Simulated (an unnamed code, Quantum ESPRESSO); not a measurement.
# Charging Zr(0001), 4 layers, one monolayer of Na on fcc sites, part 5 of 6

Aim: potential against charge for Zr(0001), 4 layers, one monolayer of Na on fcc sites facing a metal electrode, and the capacitance that follows.

Quantum ESPRESSO 7.5; plane-wave DFT, PBE, GBRV ultrasoft pseudopotentials; geometry by the unnamed code with PAW datasets.

So far. Step 8 (SCF with pw.x: charge 0.0542 e): The electrode's potential over the Fermi level goes from 5.406 to 8.008 eV, the far face's from 4.164 to 4.162 eV. Step 8 (SCF with pw.x: charge 0.0542 e): Gauss's law asks for a slope of 180.95 q/A = 1.085 eV/Å in the gap; the run gives 1.087.

## (10) SCF with pw.x: constant Fermi level -5.0 eV

GC-SCF turns the question round: the Fermi level is set (gcscf_mu, against the electrode) and the charge is found.

Input file mu0.in:

```
&control
  prefix = 'mu0'
  outdir = './out'
  pseudo_dir = './pseudo'
  calculation = 'scf'
  tprnfor = .true.
/
&system
  ibrav = 0
  nat = 5
  ntyp = 2
  ecutwfc = 40
  ecutrho = 200
  occupations = 'smearing'
  smearing = 'mv'
  degauss = 0.02
  assume_isolated = 'esm'
  esm_bc = 'bc3'
  lgcscf = .true.
  gcscf_mu = -5.0
  gcscf_conv_thr = 0.001
/
&electrons
  conv_thr = 1e-09
  mixing_beta = 0.2
  electron_maxstep = 160
  mixing_mode = 'TF'
  diagonalization = 'rmm-davidson'
  diago_rmm_conv = .false.
  diago_full_acc = .true.
/
ATOMIC_SPECIES
  Zr  91.2240  zr_pbe_v1.uspp.F.UPF
  Na  22.9898  na_pbe_v1.5.uspp.F.UPF
CELL_PARAMETERS angstrom
  3.22999999998630 0.00000000000000 0.00000000000000
  1.61499999999315 2.79726205421187 0.00000000000000
  0.00000000000000 0.00000000000000 25.71808500000000
ATOMIC_POSITIONS crystal
  Zr  0.666666666667 0.666666666667 -0.185556790088
  Zr  -0.000000000000 -0.000000000000 -0.085522320188
  Zr  0.666666666667 0.666666666667 0.017015882263
  Zr  -0.000000000000 -0.000000000000 0.114954678093
  Na  0.333333333333 0.333333333333 0.230077989858
K_POINTS automatic
  12 12 1 0 0 0
```

The run is started by

```bash
OMP_NUM_THREADS=1 mpirun -n 4 pw.x -nk 4 -in mu0.in > mu0.out
```

The log of the run:

```text
[banner, memory and clock lines left out]
Program PWSCF v.7.5 starts
[citation notice left out]

[...]
Message from routine iosys:
[...]
Message from routine setup:
[...]
bravais-lattice index     =            0
     lattice parameter (alat)  =       6.1038  a.u.
     unit-cell volume          =    1568.0897 (a.u.)^3
     number of atoms/cell      =            5
     number of atomic types    =            2
     number of electrons       =        57.00
     number of Kohn-Sham states=           35
     kinetic-energy cutoff     =      40.0000  Ry
     charge density cutoff     =     200.0000  Ry
     scf convergence threshold =      1.0E-09
     mixing beta               =       0.2000
     number of iterations used =            8  TF        mixing
     Exchange-correlation=  SLA  PW   PBX  PBC
                           (   1   4   3   4   0   0   0)

     Effective Screening Medium Method
     Boundary Conditions: Vacuum-Slab-Metal
     total charge in unit cell        =   0.0000
     grid points for fit at edges     =        4

     >>>>> Grand-Canonical SCF is activated <<<<<
     Initial Total Charge  =     0.000000 e
     Target Fermi Energy   =    -5.000000 eV
     Thr. of Fermi Energy  =     0.001000 eV
     Wave-shift of Kerker  =     0.400000 bohr^-1
     Wave-shift of Hartree =     1.500000 bohr^-1
     Mixing Rate of Fermi  =     0.050000

[...]
PseudoPot. # 1 for Zr read from file:
     ./pseudo/zr_pbe_v1.uspp.F.UPF
     Pseudo is Ultrasoft + core correction, Zval = 12.0
     Generated by new atomic code, or converted to UPF format
     Using radial grid of  887 points,  6 beta functions with:
                l(1) =   0
                l(2) =   0
                l(3) =   1
                l(4) =   1
                l(5) =   2
                l(6) =   2
     Q(r) pseudized with  6 coefficients,  rinner =    1.200   1.200   1.200
                                                       1.200   1.200

     PseudoPot. # 2 for Na read from file:
     ./pseudo/na_pbe_v1.5.uspp.F.UPF
     Pseudo is Ultrasoft, Zval =  9.0
     Generated by new atomic code, or converted to UPF format
     Using radial grid of  819 points,  5 beta functions with:
                l(1) =   0
                l(2) =   0
                l(3) =   1
                l(4) =   1
                l(5) =   2
     Q(r) pseudized with  8 coefficients,  rinner =    1.250   1.250   1.250
                                                       1.250   1.250

     atomic species   valence    mass     pseudopotential
     Zr               12.00    91.22400     Zr( 1.00)
     Na                9.00    22.98980     Na( 1.00)

      6 Sym. Ops. (no inversion) found

[...]
number of k points=    19  Marzari-Vanderbilt smearing, width (Ry)=  0.0200
[...]
Dense  grid:    74985 G-vectors     FFT dimensions: (  27,  27, 225)

     Smooth grid:    53775 G-vectors     FFT dimensions: (  25,  25, 200)

     Check: negative core charge=   -0.000001

     Initial potential from superposition of free atoms

     starting charge      56.9851, renormalised to      57.0000

     negative rho (up, down):  2.420E-01 0.000E+00
     Starting wfcs are   57 randomized atomic wfcs

     Self-consistent Calculation

     iteration #  1     ecut=    40.00 Ry     beta= 0.20
     Davidson diagonalization with overlap
     ethr =  1.00E-05,  avg # of iterations = 34.0

     negative rho (up, down):  2.421E-01 0.000E+00

     total energy              =    -491.69270224 Ry
     estimated scf accuracy    <       0.14093826 Ry

     total charge of GC-SCF    =      -0.01406324 e
     the Fermi energy          =      -6.83444993 eV
                        (error :       1.83444993 eV)

     iteration #  2     ecut=    40.00 Ry     beta= 0.20
[...]
negative rho (up, down):  2.419E-01 0.000E+00

[...]
total energy              =    -491.87610463 Ry
     estimated scf accuracy    <       0.06631374 Ry

     total charge of GC-SCF    =      -0.00486885 e
     the Fermi energy          =      -3.09230913 eV
                        (error :       1.90769087 eV)

     iteration #  3     ecut=    40.00 Ry     beta= 0.20
     RMM-DIIS diagonalization
     c_bands:  2 eigenvalues not converged
     c_bands:  2 eigenvalues not converged
     c_bands:  2 eigenvalues not converged
[...]
negative rho (up, down):  2.420E-01 0.000E+00

[...]
total energy              =    -491.80016680 Ry
     estimated scf accuracy    <       0.09147316 Ry

     total charge of GC-SCF    =      -0.00637643 e
     the Fermi energy          =      -5.08836541 eV
                        (error :       0.08836541 eV)

     iteration #  4     ecut=    40.00 Ry     beta= 0.20
     RMM-DIIS diagonalization
     c_bands:  3 eigenvalues not converged
     c_bands:  1 eigenvalues not converged
[...]
negative rho (up, down):  2.424E-01 0.000E+00

[...]
total energy              =    -491.78817635 Ry
     estimated scf accuracy    <       0.05642906 Ry

     total charge of GC-SCF    =       0.01075688 e
     the Fermi energy          =      -3.83373070 eV
                        (error :       1.16626930 eV)

     iteration #  5     ecut=    40.00 Ry     beta= 0.20
[...]
negative rho (up, down):  2.433E-01 0.000E+00

[...]
total energy              =    -491.83226118 Ry
     estimated scf accuracy    <       0.01145698 Ry

     total charge of GC-SCF    =       0.01034861 e
     the Fermi energy          =      -5.33980275 eV
                        (error :       0.33980275 eV)

     iteration #  6     ecut=    40.00 Ry     beta= 0.20
     RMM-DIIS diagonalization
[...]
negative rho (up, down):  2.439E-01 0.000E+00

[...]
total energy              =    -491.83935697 Ry
     estimated scf accuracy    <       0.00368571 Ry

     total charge of GC-SCF    =       0.01062388 e
     the Fermi energy          =      -4.69552715 eV
                        (error :       0.30447285 eV)

[...]
iteration # 32     ecut=    40.00 Ry     beta= 0.20
     RMM-DIIS diagonalization
     c_bands:  1 eigenvalues not converged
[...]
negative rho (up, down):  2.460E-01 0.000E+00

[...]
total energy              =    -491.84328496 Ry
     estimated scf accuracy    <          4.4E-09 Ry

     total charge of GC-SCF    =       0.02269127 e
     the Fermi energy          =      -4.99982554 eV
                        (error :       0.00017446 eV)

     iteration # 33     ecut=    40.00 Ry     beta= 0.20
     RMM-DIIS diagonalization
[...]
negative rho (up, down):  2.460E-01 0.000E+00

[...]
total energy              =    -491.84250041 Ry
     estimated scf accuracy    <          1.7E-09 Ry

     total charge of GC-SCF    =       0.02270141 e
     the Fermi energy          =      -4.99991904 eV
                        (error :       0.00008096 eV)

     iteration # 34     ecut=    40.00 Ry     beta= 0.20
     RMM-DIIS diagonalization
     c_bands:  2 eigenvalues not converged
     c_bands:  1 eigenvalues not converged
[...]
negative rho (up, down):  2.460E-01 0.000E+00

[...]
total energy              =    -491.84191148 Ry
     estimated scf accuracy    <          3.6E-09 Ry

     total charge of GC-SCF    =       0.02269413 e
     the Fermi energy          =      -5.00013752 eV
                        (error :       0.00013752 eV)

     iteration # 35     ecut=    40.00 Ry     beta= 0.20
[...]
c_bands:  1 eigenvalues not converged
     c_bands:  1 eigenvalues not converged
[...]
negative rho (up, down):  2.460E-01 0.000E+00

[...]
End of self-consistent calculation

          k = 0.0000 0.0000 0.0000 (  6709 PWs)   bands (ev):

   -57.9603 -54.0316 -53.9310 -53.6992 -53.6317 -32.3088 -32.2032 -31.7758
   -31.6618 -31.6618 -31.5624 -31.5624 -31.4330 -31.3666 -31.3666 -31.3025
   -31.3025 -29.8717 -29.8448 -29.8448 -10.2556  -9.5076  -8.6221  -8.0412
    -7.4556  -5.1628  -4.9687  -4.5085  -4.3571  -4.1587  -4.1587  -4.1125
    -4.1125  -4.0078  -3.9625

          k = 0.0000 0.0962 0.0000 (  6685 PWs)   bands (ev):

   -57.9597 -54.0258 -53.9250 -53.6930 -53.6273 -32.2936 -32.1951 -31.7900
   -31.7027 -31.6729 -31.6081 -31.5740 -31.4452 -31.3965 -31.3784 -31.3447
   -31.3109 -29.8705 -29.8526 -29.8466 -10.0660  -9.3269  -8.4468  -7.8576
    -7.3183  -5.2244  -4.9475  -4.6805  -4.5996  -4.3516  -4.3221  -4.0448
    -4.0146  -3.9508  -3.9308

[...]
the Fermi energy is    -4.9999 ev

!    total energy              =    -491.84129238 Ry
     estimated scf accuracy    <          4.4E-10 Ry

!    total charge of GC-SCF    =       0.02273538 e
     smearing contrib. (-TS)   =      -0.00121875 Ry
     internal energy E=F+TS    =    -491.84007363 Ry

     The total energy is F=E-TS. E is the sum of the following terms:
     one-electron contribution =  -50696.28366143 Ry
     hartree contribution      =   25331.06449119 Ry
     xc contribution           =     -85.24977184 Ry
     ewald contribution        =   24958.63722355 Ry
     pot.stat. contrib. (-muN) =      -0.00835510 Ry

     convergence has been achieved in  35 iterations

     negative rho (up, down):  2.460E-01 0.000E+00

     Forces acting on atoms (cartesian axes, Ry/au):

     atom    1 type  1   force =     0.00000000    0.00000000    0.01753577
     atom    2 type  1   force =     0.00000000    0.00000000   -0.01720862
     atom    3 type  1   force =     0.00000000    0.00000000    0.00086990
     atom    4 type  1   force =     0.00000000    0.00000000    0.00005528
     atom    5 type  2   force =     0.00000000    0.00000000   -0.00086625

     Total force =     0.024600     Total SCF correction =     0.000809

[...]
```

Numbers from this step:

* Fermi energy: -5.000 eV
* charge found by GC-SCF: 0.02274 e
* vacuum line at the lower end of the cell, over the Fermi level: 4.154 eV
* slope of the potential above: 0.4558 eV/Å
* vacuum line at the upper end of the cell, over the Fermi level: 5.000 eV

The potential energy, planar mean oscillates, so the rows of the table below give means over windows of 2.62 Å about each position, cut where the curve ends. Its maxima inside the range that stand out by 2 % of the span (Å: eV): -3.4: -0.159, -0.9: 0.0579, 1.7: -0.563, 4.6: 1.75, 5.9: 31.9. Its minima: -4.8: -26.8, -2.2: -26.6, 0.5: -26.6, 3.0: -26.7, 5.1: 0.194, 6.7: -0.850.

Electrostatic potential energy of an electron; zero at the Fermi level. The potential energy, planar mean by z; means over each step:

```csv
z (Å),"potential energy, planar mean (eV)"
-11.49,4.15
-8.87,4.13
-6.25,-2.09
-3.63,-11.2
-1.01,-10.6
1.61,-11.8
4.23,-4.26
6.85,9.42
9.47,3.41
12.09,4.51
```

Gauss's law asks for a slope of 180.95 q/A = 0.455 eV/Å in the gap; the run gives 0.456.

## (11) SCF with pw.x: constant Fermi level -6.0 eV

mu1.in is the input of step 10 with these lines changed:

```diff
@@ -1,3 +1,3 @@
 &control
-  prefix = 'mu0'
+  prefix = 'mu1'
   outdir = './out'
@@ -19,3 +19,3 @@
   lgcscf = .true.
-  gcscf_mu = -5.0
+  gcscf_mu = -6.0
   gcscf_conv_thr = 0.001
```

The run is started by

```bash
OMP_NUM_THREADS=1 mpirun -n 4 pw.x -nk 4 -in mu1.in > mu1.out
```

The log of the run:

```text
[banner, memory and clock lines left out]
Program PWSCF v.7.5 starts
[...]
Message from routine iosys:
[...]
Message from routine setup:
[...]
number of electrons       =        57.00
     number of Kohn-Sham states=           35
     kinetic-energy cutoff     =      40.0000  Ry
     charge density cutoff     =     200.0000  Ry
[...]
number of k points=    19  Marzari-Vanderbilt smearing, width (Ry)=  0.0200
[...]
Dense  grid:    74985 G-vectors     FFT dimensions: (  27,  27, 225)
[...]
negative rho (up, down):  2.420E-01 0.000E+00
     Starting wfcs are   57 randomized atomic wfcs
[...]
negative rho (up, down):  2.420E-01 0.000E+00
[...]
estimated scf accuracy    <       0.13290790 Ry
[...]
the Fermi energy          =      -6.88444993 eV
[...]
negative rho (up, down):  2.419E-01 0.000E+00
[...]
estimated scf accuracy    <       0.06460263 Ry
[...]
the Fermi energy          =      -4.74182716 eV
[...]
negative rho (up, down):  2.421E-01 0.000E+00
[...]
estimated scf accuracy    <       0.03802735 Ry
[...]
the Fermi energy          =      -5.35827649 eV
[...]
negative rho (up, down):  2.427E-01 0.000E+00
[...]
estimated scf accuracy    <       0.08589723 Ry
[...]
the Fermi energy          =      -6.38810953 eV
[...]
negative rho (up, down):  2.430E-01 0.000E+00
[...]
estimated scf accuracy    <       0.03239465 Ry
[...]
the Fermi energy          =      -4.94630288 eV
[...]
negative rho (up, down):  2.434E-01 0.000E+00
[...]
estimated scf accuracy    <       0.00564869 Ry
[...]
the Fermi energy          =      -5.79834552 eV
[...]
negative rho (up, down):  2.448E-01 0.000E+00
[...]
estimated scf accuracy    <       0.00832659 Ry
[...]
the Fermi energy          =      -6.16719717 eV
[...]
negative rho (up, down):  2.452E-01 0.000E+00
[...]
estimated scf accuracy    <       0.00377604 Ry
[...]
the Fermi energy          =      -5.77127367 eV
[...]
negative rho (up, down):  2.459E-01 0.000E+00
[...]
estimated scf accuracy    <       0.00071740 Ry
[...]
the Fermi energy          =      -5.98470070 eV
[...]
negative rho (up, down):  2.460E-01 0.000E+00
[...]
estimated scf accuracy    <       0.00083148 Ry
[...]
the Fermi energy          =      -5.85437965 eV
[...]
negative rho (up, down):  2.460E-01 0.000E+00
[...]
estimated scf accuracy    <       0.00044514 Ry
[...]
the Fermi energy          =      -5.99956875 eV
[...]
negative rho (up, down):  2.460E-01 0.000E+00
[...]
estimated scf accuracy    <       0.00008382 Ry
[...]
the Fermi energy          =      -5.88404713 eV
[...]
negative rho (up, down):  2.460E-01 0.000E+00
[...]
estimated scf accuracy    <       0.00016178 Ry
[...]
the Fermi energy          =      -6.02317073 eV
[...]
negative rho (up, down):  2.456E-01 0.000E+00
[...]
estimated scf accuracy    <       0.00003927 Ry
[...]
the Fermi energy          =      -5.99547568 eV
[...]
negative rho (up, down):  2.456E-01 0.000E+00
[...]
estimated scf accuracy    <       0.00003276 Ry
[...]
the Fermi energy          =      -5.99471228 eV
[...]
negative rho (up, down):  2.458E-01 0.000E+00
[...]
estimated scf accuracy    <       0.00000986 Ry
[...]
the Fermi energy          =      -5.98422838 eV
[...]
negative rho (up, down):  2.458E-01 0.000E+00
[...]
estimated scf accuracy    <       0.00000516 Ry
[...]
the Fermi energy          =      -5.97957955 eV
[...]
negative rho (up, down):  2.459E-01 0.000E+00
[...]
estimated scf accuracy    <       0.00000277 Ry
[...]
the Fermi energy          =      -5.98553279 eV
[...]
negative rho (up, down):  2.459E-01 0.000E+00
[...]
estimated scf accuracy    <       0.00000231 Ry
[...]
the Fermi energy          =      -5.99062651 eV
[...]
negative rho (up, down):  2.459E-01 0.000E+00
[...]
estimated scf accuracy    <       0.00000196 Ry
[...]
the Fermi energy          =      -5.99283332 eV
[...]
negative rho (up, down):  2.459E-01 0.000E+00
[...]
estimated scf accuracy    <       0.00000120 Ry
[...]
the Fermi energy          =      -5.99432086 eV
[...]
negative rho (up, down):  2.458E-01 0.000E+00
[...]
estimated scf accuracy    <       0.00000157 Ry
[...]
the Fermi energy          =      -5.99752170 eV
[...]
negative rho (up, down):  2.458E-01 0.000E+00
[...]
estimated scf accuracy    <       0.00000038 Ry
[...]
the Fermi energy          =      -5.99470253 eV
[...]
negative rho (up, down):  2.458E-01 0.000E+00
[...]
estimated scf accuracy    <       0.00000030 Ry
[...]
the Fermi energy          =      -5.99576018 eV
[...]
negative rho (up, down):  2.458E-01 0.000E+00
[...]
estimated scf accuracy    <       0.00000085 Ry
[...]
the Fermi energy          =      -5.99980038 eV
[...]
negative rho (up, down):  2.459E-01 0.000E+00
[...]
estimated scf accuracy    <       0.00000034 Ry
[...]
the Fermi energy          =      -5.99862250 eV
[...]
negative rho (up, down):  2.459E-01 0.000E+00
[...]
estimated scf accuracy    <       0.00000026 Ry
[...]
the Fermi energy          =      -5.99897367 eV
[...]
negative rho (up, down):  2.459E-01 0.000E+00
[...]
estimated scf accuracy    <       0.00000009 Ry
[...]
the Fermi energy          =      -5.99839114 eV
[...]
negative rho (up, down):  2.460E-01 0.000E+00
[...]
estimated scf accuracy    <       0.00000006 Ry
[...]
the Fermi energy          =      -5.99966274 eV
[...]
negative rho (up, down):  2.460E-01 0.000E+00
[...]
estimated scf accuracy    <       0.00000003 Ry
[...]
the Fermi energy          =      -5.99953089 eV
[...]
negative rho (up, down):  2.460E-01 0.000E+00
[...]
estimated scf accuracy    <       0.00000001 Ry
[...]
the Fermi energy          =      -6.00001900 eV
[...]
negative rho (up, down):  2.460E-01 0.000E+00
[...]
estimated scf accuracy    <          7.0E-09 Ry
[...]
the Fermi energy          =      -5.99945118 eV
[...]
negative rho (up, down):  2.460E-01 0.000E+00
[...]
estimated scf accuracy    <          9.2E-09 Ry
[...]
the Fermi energy          =      -5.99991253 eV
[...]
negative rho (up, down):  2.460E-01 0.000E+00
[...]
estimated scf accuracy    <          1.7E-09 Ry
[...]
the Fermi energy          =      -6.00002227 eV
[...]
negative rho (up, down):  2.460E-01 0.000E+00
[...]
estimated scf accuracy    <          1.0E-09 Ry
[...]
the Fermi energy          =      -5.99995620 eV
[...]
negative rho (up, down):  2.460E-01 0.000E+00
[...]
the Fermi energy is    -6.0000 ev
!    total energy              =    -491.84328409 Ry
     estimated scf accuracy    <          6.8E-10 Ry
!    total charge of GC-SCF    =       0.03343785 e
     smearing contrib. (-TS)   =      -0.00118128 Ry
     internal energy E=F+TS    =    -491.84210281 Ry
[...]
one-electron contribution =  -50692.13887205 Ry
     hartree contribution      =   25326.92146783 Ry
     xc contribution           =     -85.24717632 Ry
     ewald contribution        =   24958.63722355 Ry
[...]
convergence has been achieved in  36 iterations
     negative rho (up, down):  2.460E-01 0.000E+00
[...]
Total force =     0.024540     Total SCF correction =     0.000892
[...]
```

This step gave:

| Item | Value |
| --- | --- |
| Fermi energy | -6 eV |
| charge found by GC-SCF | 0.03344 e |
| vacuum line at the lower end of the cell, over the Fermi level | 4.178 eV |
| slope of the potential above | 0.6704 eV/Å |
| vacuum line at the upper end of the cell, over the Fermi level | 6.001 eV |

Gauss's law asks for a slope of 180.95 q/A = 0.670 eV/Å in the gap; the run gives 0.670.

[end of part 5 of 6]

[Logs are printed without paths, hosts, clocks, repeated set-up lines and the standing remarks that a program may print on its own settings, such as how far it seeks lower states.]

[Hosts, paths, dates, database ids (printed as entryN), source tags and the programs' standing remarks are cut or masked in the printed files.]

[Maps of the electrostatic potential energy from the unnamed code leave out the sawtooth potential of an applied field or a dipole correction, so their vacuum need not be flat; planar profiles and work functions include it.]
